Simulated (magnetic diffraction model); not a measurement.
# Solving a magnetic structure from powder neutron data: NdTi₂Cr₂

Space group I4/mmm (no. 139), a = 4.0350 Å, c = 10.4190 Å.

```
site  atom    x  y       z
  2a    Nd    0  0       0
  4d    Cr  1/2  0     1/4
  4e    Ti    0  0  0.3730
```

The compound is invented for this exercise: a known structure type with other elements, its cell scaled to their sizes and not relaxed.

Only Nd is taken to order (form factors of Nd3+); orders and moment sizes are assumed, and not adapted to the symmetry. Radiation: neutrons of λ = 2.567 Å, 5° to 100°; isotropic B of 0.19 Å² (Nd), 0.27 Å² (Cr) and 0.28 Å² (Ti). The intensities are simulated: I ∝ L Σ (|F_N|² + |F_M⊥|²) for unpolarised neutrons, with F_M = 2.695 fm/μB × Σ f(s) S exp(2πi Q·r) exp(−B s²) at Q = H ± k (one set where k and −k are equivalent), only the part normal to Q counting and L = 1/(sin²θ cos θ). For collinear order S is the moment m, which repeats by lattice and centring translations R with the sign exp(−2πi k·R). Form factors are spin-only for 3d ions and dipole or tabulated for f ions, scattering lengths are Sears's of 1992, and absorption is left out. A label names one of the reflections at its angle. The strongest nuclear line in the range is 100, and lines under 0.2 are left out.

Above the ordering temperature:

```csv
2θ (°),index,I
39.89,(1 0 1),100.0
53.47,(1 1 0),8.0
58.37,(1 0 3),2.4
59.04,(0 0 4),39.1
61.71,(1 1 2),70.4
79.02,(2 0 0),7.2
83.70,(1 1 4),11.0
87.77,(1 0 5),2.0
92.42,(2 1 1),59.0
```

Below it (cell unchanged):

```tsv
2θ (°)	I
28.53	1.0
39.89	111.5
53.47	11.6
58.37	5.5
59.04	39.3
61.71	74.8
79.02	9.0
83.70	12.7
86.04	2.8
87.77	3.0
92.42	64.5
```

**Question.** Find the propagation vector, then choose among these models:
A. collinear moments along [110], 1.8 μB on Nd
B. collinear moments along [111], 1.8 μB on Nd
C. collinear moments along [101], 1.8 μB on Nd

No line moves, and magnetic intensity falls on nuclear lines such as the one at 39.89°, so the magnetic cell equals the chemical primitive cell: k = 0.

Magnetic intensity, observed (below minus above) and for each model:

| 2θ (°) | index | observed | A | B | C |
| --- | --- | --- | --- | --- | --- |
| 28.53 | (0 0 2) | 0.9 | 6.7 | 1.6 | 0.9 |
| 39.89 | (1 0 1) | 11.5 | 7.8 | 11.1 | 11.5 |
| 53.47 | (1 1 0) | 3.6 | 1.9 | 3.4 | 3.6 |
| 58.37 | (1 0 3) | 3.1 | 5.2 | 3.4 | 3.1 |
| 59.04 | (0 0 4) | 0.2 | 1.6 | 0.4 | 0.2 |
| 83.70 | (1 1 4) | 1.7 | 2.7 | 1.8 | 1.7 |
| 87.77 | (1 0 5) | 1.0 | 2.9 | 1.2 | 1.0 |
| 92.42 | (2 1 1) | 5.4 | 3.1 | 5.2 | 5.4 |

Model C matches.

The structure used: k = (0 0 0), collinear moments along [101], 1.8 μB on Nd.

[Logs are printed without paths, hosts, clocks, repeated set-up lines and the standing remarks that a program may print on its own settings, such as how far it seeks lower states.]
